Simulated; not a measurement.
# The gap of SnH5CBr3N2 (CH(NH2)2SnBr3): a ladder of methods and an error budget, part 2 of 2

Wanted: the gap of SnH5CBr3N2 (CH(NH2)2SnBr3) by functionals, hybrids and G0W0, carried to the basis limit, with what remains uncertain.

Density functionals, hybrids, G0W0, plane waves, PAW. Known limits of the many-body steps: not at the basis limit; no spin-orbit coupling.

So far. Step 4 (HSE06): The gap stands +0.55 eV against PBE. Step 5 (G0W0, 4×4×4 mesh, 222 empty bands, screening to 60 eV): The gap on the mesh goes from 1.41 eV to 2.22 eV, a correction of +0.81 eV. Between the two edge states, bare exchange in place of the xc potential would open the gap by 4.77 eV, and correlation takes back 3.96 eV.

The structure was built from a prototype and need not be the compound's stable phase.

In doubt: masses and optical values from hybrid runs of this build are listed as unsure (step 7), which bears on the screening that GW takes from such a start.

**6. G0W0, 4×4×4 mesh, 881 empty bands, screening to 150 eV**

Level of this step: G0W0 on PBE, plane waves, PAW.

Bands and screening cutoff are moved together, since each hides the error of the other.

The input, input.yaml:

```yaml
crystal:
  lattice:
    - [5.9650402997, 0.0139485565, 0.4905424432]
    - [0.0139485565, 5.9770895952, -0.0193469738]
    - [0.4905424432, -0.0193469738, 5.9655557176]
  atoms:
    - { symbol: C, position: [-0.0224595485, 0.9395827893, 0.0243059134] }
    - { symbol: H, position: [-0.0794076576, 0.7749073919, 0.086559174] }
    - { symbol: "N", position: [0.8798313547, 0.0279401068, 0.8647150535] }
    - { symbol: "N", position: [0.138742556, 0.0349695132, 0.1145529407] }
    - { symbol: H, position: [0.7573282442, 0.9427134544, -0.1998994836] }
    - { symbol: H, position: [0.2094024073, 0.9552630306, 0.2365187075] }
    - { symbol: H, position: [0.9273978723, 0.1788159711, 0.7913101401] }
    - { symbol: H, position: [0.207232286, 0.1868091371, 1.0627159899] }
    - { symbol: Sn, position: [0.4927506775, 0.4988571491, 0.5053532406] }
    - { symbol: Br, position: [0.4646301024, 0.5073658856, -0.0255486707] }
    - { symbol: Br, position: [0.4985847295, -0.03278435, 0.498851885] }
    - { symbol: Br, position: [0.0248636346, 0.5004252111, 0.5377023858] }
kpoints:
  mp_grid: { grid: [4, 4, 4] }
hamiltonian:
  xc: pbe
scf:
  occupations: { method: fixed }
gw:
  n_empty_bands: 881
  ecut_chi: 150.0
  qp_bands: [v4, c4]
  qp_kpoints: band_edges
  screening: { model: contour_deformation }
```

Launch:

```bash
$ dft run input.yaml --threads 3 --pin off --max-ram 92160MiB --backend cuda --events-out ev --progress --plain --runs-dir out --devices 1 --max-vram 13GiB  # rebuilt from the run's record
```

Numbers of over 12 decimals in the logs are rounded to 6 here.

The program printed:

```text
GPUs: using 1 of 1 available (devices: 1).
[...]
GPU FFT provider: cuFFT
GPU libraries: cuBLAS 13.8.2, cuFFT 12.4.0, cuSOLVER 12.3.4
Crystal: 12 atoms, lattice volume = 211.251 Å³
Basis set: ecut = 420 eV, 4089 PW (Γ)
Bands: 39, of which v1, the nominal top of the filled ones, is band 27 counted from 1 (26 counted from 0)
Symmetry: 1 space group operations
[...]
k-points: 36 of 64 (time reversal used)
[...]
GPU buffer pool allocated for 81000 grid points (all kernels)
[...]
SCF iter   1: F=—  HF=-15477.667119 eV  |F-HF|=—  |Δ(HF+E_count)|=         —  Δρ=3.08e-3  dr2=3.24e-2  ethr=1.77e-3  ⟨swp⟩=5.0  Hψ=5387  notcnv=0  defer=353
[...]
SCF iter   8: F=-15477.657002 eV  HF=-15477.657002 eV  |F-HF|=4.43e-8  |Δ(HF+E_count)|=   1.55e-7  Δρ=4.29e-6  dr2=4.27e-8  ethr=1.85e-10  ⟨swp⟩=11.7  Hψ=8618  notcnv=0
SCF 1 converged in 8 iterations: F = -15477.657002 eV  dr2 = 4.27e-8
[...]
G₀W₀ screening: q 1/36
[... further progress lines ...]
SCF converged after 8 iterations
Free energy (F): -15477.657002 eV
[...]
Internal energy: -15477.657002 eV  (E = F + TS)
E sigma→0 (E₀):  -15477.657002 eV
Fermi energy:    2.841158 eV
[...]
--- Band table (eV; the first three rows and the last of 36) ---
  k-point 0: bands = [... 23 lower, 0.7606, 0.8052, 0.8330, 1.2104, 5.6842, 6.6362, 7.5596, 8.1428, ... 8 higher]
  k-point 1: bands = [... 23 lower, 0.6953, 0.7825, 0.8817, 1.1957, 5.7128, 6.3835, 7.1089, 7.7228, ... 8 higher]
  k-point 2: bands = [... 23 lower, 0.6872, 0.7693, 0.9155, 1.5100, 5.0837, 5.7311, 7.4475, 7.7520, ... 8 higher]
  k-point 35: bands = [... 23 lower, 1.0324, 1.1544, 1.2146, 2.8412, 4.2530, 4.4542, 4.6460, 5.7055, ... 8 higher]
[...]
0    24      0.7606   -19.2310     2.6592   -15.3869  0.7293    -0.4880    -0.4243  root
     0    25      0.8052   -19.1769     2.7494   -15.2102  0.7276    -0.4830    -0.4122  root
     0    26      0.8330   -19.1861     2.7213   -15.2487  0.7289    -0.4520    -0.3830  root
     0    27      1.2104   -19.3306     2.4943   -15.6822  0.7321    -0.0020     0.0562  root
     0    28      5.6842    -8.6782    -4.2250   -14.1912  0.7672     7.0349     6.9722  root
     0    29      6.6362    -4.9388    -3.6500    -8.9746  0.8002     7.0253     7.0219  root
     0    30      7.5596    -7.7978    -4.3215   -12.4252  0.7244     7.8719     7.8655  root
     0    31      8.1428    -9.5677    -4.8539   -14.7326  0.6750     8.4607     8.4537  root
     2    24      0.6872   -19.0595     2.7374   -15.1045  0.7283    -0.6010    -0.5304  root
     2    25      0.7693   -19.0989     2.7111   -15.1902  0.7271    -0.4961    -0.4284  root
     2    26      0.9155   -19.4464     2.7069   -15.5353  0.7314    -0.3536    -0.2887  root
     2    27      1.5100   -18.4410     1.4793   -16.0301  0.7440     0.5479     0.5784  root
     2    28      5.0837    -8.6948    -3.6001   -12.5577  0.7653     5.3482     5.3465  root
     2    29      5.7311    -8.9696    -4.2840   -14.5724  0.7650     7.1203     7.0499  root
     2    30      7.4475    -7.5305    -4.2034   -12.0595  0.7376     7.7785     7.7729  root
     2    31      7.7520    -8.1844    -4.3811   -12.9218  0.7230     8.1153     8.1083  root
     5    24      0.6915   -19.0803     2.6741   -15.2192  0.7284    -0.5610    -0.4955  root
     5    25      0.8402   -19.4347     2.7119   -15.5248  0.7308    -0.4220    -0.3577  root
     5    26      0.9554   -19.2644     2.6756   -15.3745  0.7310    -0.3263    -0.2589  root
     5    27      1.7463   -18.0588     1.2452   -15.9114  0.7482     0.8178     0.8442  root
     5    28      4.8856    -8.5193    -3.5275   -12.2944  0.7686     5.1346     5.1332  root
     5    29      5.7597    -9.0835    -4.3034   -14.7210  0.7639     7.1687     7.0937  root
     5    30      6.2612    -9.0948    -3.9528   -13.3367  0.7426     6.5539     6.5503  root
     5    31      7.3076    -7.7658    -4.1638   -12.2447  0.7411     7.6277     7.6226  root
[...]
35    24      1.0324   -19.5562     2.5927   -15.7643  0.7350    -0.2278    -0.1668  root
    35    25      1.1544   -19.5262     2.6241   -15.6879  0.7338    -0.1239    -0.0598  root
    35    26      1.2146   -19.3613     2.5479   -15.6240  0.7335    -0.0360     0.0252  root
    35    27      2.8412   -16.6060     0.3740   -15.4474  0.7634     2.0425     2.0566  root
    35    28      4.2530    -7.7482    -3.3925   -11.3574  0.7770     4.4707     4.4697  root
    35    29      4.4542    -8.2508    -3.4060   -11.8815  0.7756     4.6800     4.6789  root
    35    30      4.6460    -8.9516    -3.4429   -12.6311  0.7754     4.8838     4.8826  root
    35    31      5.7055    -8.9651    -4.2916   -14.5817  0.7646     7.1023     7.0305  root
```

Run time: 6.7 min. Hardware: 1 × NVIDIA H100 80GB HBM3 (shared by 6 runs) with 3 threads of AMD EPYC 7R13 (Zen 3), shared host; peak memory 9 GiB; 13 min of CPU time.

This step gave:

```yaml
bands_summed: 908
rpa_eps_infinity_on_this_mesh_eigenvalues: 4.542, 5.764, 6.053
plane_waves_in_the_screening_matrix: 873
q_points_in_the_mesh: 64
g0w0_gap_on_the_mesh: 2.413 eV
k_of_the_valence_top: -0.5, -0.5, -0.5
k_of_the_conduction_bottom: -0.5, -0.5, -0.5
starting_gap_on_the_mesh: 1.412 eV
z_at_the_valence_top: 0.7634
z_at_the_conduction_bottom: 0.7770
least_direct_g0w0_gap_on_the_computed_points: 2.413 eV
```

Against the run with 4×4×4 mesh, 222 empty bands, screening to 60 eV, the gap moves by +0.19 eV.

Limits: finite bands, cutoff and mesh; no spin-orbit coupling. v1 is the top filled band, c1 the lowest empty one. The levels before and after the correction (eV, zero at the valence-band top of each column):

```
           conduction bottom  valence top
Kohn-Sham               1.41         0.00
     G0W0               2.41         0.00
```

```
                         level  occupation  energy (eV)
Kohn-Sham  (-0.5 -0.5 -0.5) v4           2       -1.809
Kohn-Sham  (-0.5 -0.5 -0.5) v3           2       -1.687
Kohn-Sham  (-0.5 -0.5 -0.5) v2           2       -1.627
Kohn-Sham  (-0.5 -0.5 -0.5) v1           2        0.000
Kohn-Sham  (-0.5 -0.5 -0.5) c1           0        1.412
Kohn-Sham  (-0.5 -0.5 -0.5) c2           0        1.613
Kohn-Sham  (-0.5 -0.5 -0.5) c3           0        1.805
Kohn-Sham  (-0.5 -0.5 -0.5) c4           0        2.864
     G0W0  (-0.5 -0.5 -0.5) v4           2       -2.223
     G0W0  (-0.5 -0.5 -0.5) v3           2       -2.116
     G0W0  (-0.5 -0.5 -0.5) v2           2       -2.031
     G0W0  (-0.5 -0.5 -0.5) v1           2        0.000
     G0W0  (-0.5 -0.5 -0.5) c1           0        2.413
     G0W0  (-0.5 -0.5 -0.5) c2           0        2.622
     G0W0  (-0.5 -0.5 -0.5) c3           0        2.826
     G0W0  (-0.5 -0.5 -0.5) c4           0        4.974
```

The parts of the quasiparticle energy at the two band edges (eV; QP = start + Σx + Σc − Vxc):

```
      run               edge  start      Σx     Σc     Vxc     Z    QP
249 bands        valence top   2.84  -16.61   0.84  -15.45  0.77  2.52
249 bands  conduction bottom   4.25   -7.75  -3.12  -11.36  0.78  4.74
908 bands        valence top   2.84  -16.61   0.37  -15.45  0.76  2.06
908 bands  conduction bottom   4.25   -7.75  -3.39  -11.36  0.78  4.47
```

**7. G0W0@HSE06, 4×4×4 mesh, 409 empty bands, screening to 90 eV**

One-shot GW remembers its start. Another functional's orbitals and levels show by how much. Bands and cutoff are not those of the step before, so part of the change comes from them.

This step: G0W0 on HSE06, plane waves, PAW.

input.yaml: that of step 6 with these lines changed.

```diff
@@ -21,3 +21,3 @@
 hamiltonian:
-  xc: pbe
+  xc: hse06
 scf:
@@ -25,4 +25,4 @@
 gw:
-  n_empty_bands: 881
-  ecut_chi: 150.0
+  n_empty_bands: 409
+  ecut_chi: 90
   qp_bands: [v4, c4]
```

The program printed:

```text
GPUs: using 1 of 1 available (devices: 1).
[...]
GPU FFT provider: cuFFT
GPU libraries: cuBLAS 13.8.2, cuFFT 12.4.0, cuSOLVER 12.3.4
Crystal: 12 atoms, lattice volume = 211.251 Å³
Basis set: ecut = 420 eV, 4089 PW (Γ)
Bands: 39, of which v1, the nominal top of the filled ones, is band 27 counted from 1 (26 counted from 0)
Symmetry: 1 space group operations
[...]
k-points: 36 of 64 (time reversal used)
[...]
0    30      7.9898    -7.1872    -3.8169   -11.3020  0.7650     8.2896     8.2877  root
     0    31      8.6215    -4.9305    -3.6599    -8.8128  0.8031     8.8454     8.8439  root
[...]
35    28      4.4554    -7.4702    -3.1392   -10.9179  0.8070     4.7653     4.7639  root
    35    29      4.6621    -7.9268    -3.1568   -11.4160  0.8058     4.9961     4.9944  root
    35    30      4.8844    -8.5080    -3.1753   -12.0283  0.8064     5.2313     5.2294  root
    35    31      6.3284    -8.4352    -3.6674   -13.3285  0.8045     7.5840     7.5543  root
[key lines of the parts left out:]
Free energy (F): -15487.315169 eV
Fermi energy:    2.498455 eV
```

Elapsed: 3.9 min, on 1 × NVIDIA H100 80GB HBM3 (shared by 6 runs) with 3 threads; peak memory 4.1 GiB.

This step gave:

```yaml
bands_summed: 436
rpa_eps_infinity_on_this_mesh_eigenvalues: 3.615, 4.452, 4.495
plane_waves_in_the_screening_matrix: 415
g0w0_gap_on_the_mesh: 2.660 eV
k_of_the_valence_top: -0.5, -0.5, -0.5
k_of_the_conduction_bottom: -0.5, -0.5, -0.5
starting_gap_on_the_mesh: 1.957 eV
least_direct_g0w0_gap_on_the_computed_points: 2.660 eV
```

Against the run with 4×4×4 mesh, 881 empty bands, screening to 150 eV on PBE, the gap moves by +0.25 eV, while the start moved by +0.55 eV.

**8. The ladder**

Times are wall times on 1 × NVIDIA H100 80GB HBM3 (shared by 6 runs) with 3 threads of AMD EPYC 7R13 (Zen 3), shared host, good to a factor of about two. G0W0 rows are gaps on the mesh, lowered by the amount that the mesh misses the start's edges, a rough step that assumes the same correction there.

```
                       level  gap (eV)  least direct gap (eV)     time
                         PBE      1.41                   1.41     11 s
                     PBE+SOC      1.28                   1.28    6.8 s
                       HSE06      1.96                   1.96     45 s
  G0W0@PBE (222 empty bands)      2.22                      -     64 s
  G0W0@PBE (881 empty bands)      2.41                      -  6.7 min
G0W0@HSE06 (409 empty bands)      2.66                      -  3.9 min
```

**9. Adding up the best estimate**

```
                                                                   term      eV  running total (eV)
                                             G0W0 on the mesh, top rung   2.413               2.413
to the limit, by a line in one over the bands through the two top rungs  +0.072               2.485
                                            spin-orbit change, from PBE  −0.127               2.358
```

**10. Results**

```yaml
pbe_gap: 1.41 eV, direct
hse06: 1.96 eV
g0w0_top_rung_on_the_mesh: 2.41 eV
best_estimate_g0w0_pbe_with_spin_orbit_change: 2.36 eV
gw_settings_of_the_top_rung: 4×4×4 mesh, 881 empty bands, screening to 150 eV
known_limits: one-shot GW, static lattice; one k mesh, untested
```

What this shows: The best estimate for G0W0@PBE is 2.36 eV, direct on the mesh, against 1.28 eV at the start (both with spin-orbit coupling). The limit rests on the two highest rungs, unchecked by another pair. Among the functionals HSE06 comes nearest: −0.53 eV from the estimate without its spin-orbit term (2.49 eV). All runs took 13 min, 92 % of it in G0W0.

[Paths, hosts, dates, memory and timing lines, banners, echoed tables and standing remarks are left out of the program output.]

[Logs are printed without paths, hosts, clocks, repeated set-up lines and the standing remarks that a program may print on its own settings, such as how far it seeks lower states.]

[Runs of the session that timed out or met a known fault of the program may be left out.]

[Cells called generated may have been cut or substituted from an entry of the Crystallography Open Database or the Materials Project.]

[Hosts, paths, dates, database ids (printed as entryN), source tags and the programs' standing remarks are cut or masked in the printed files.]
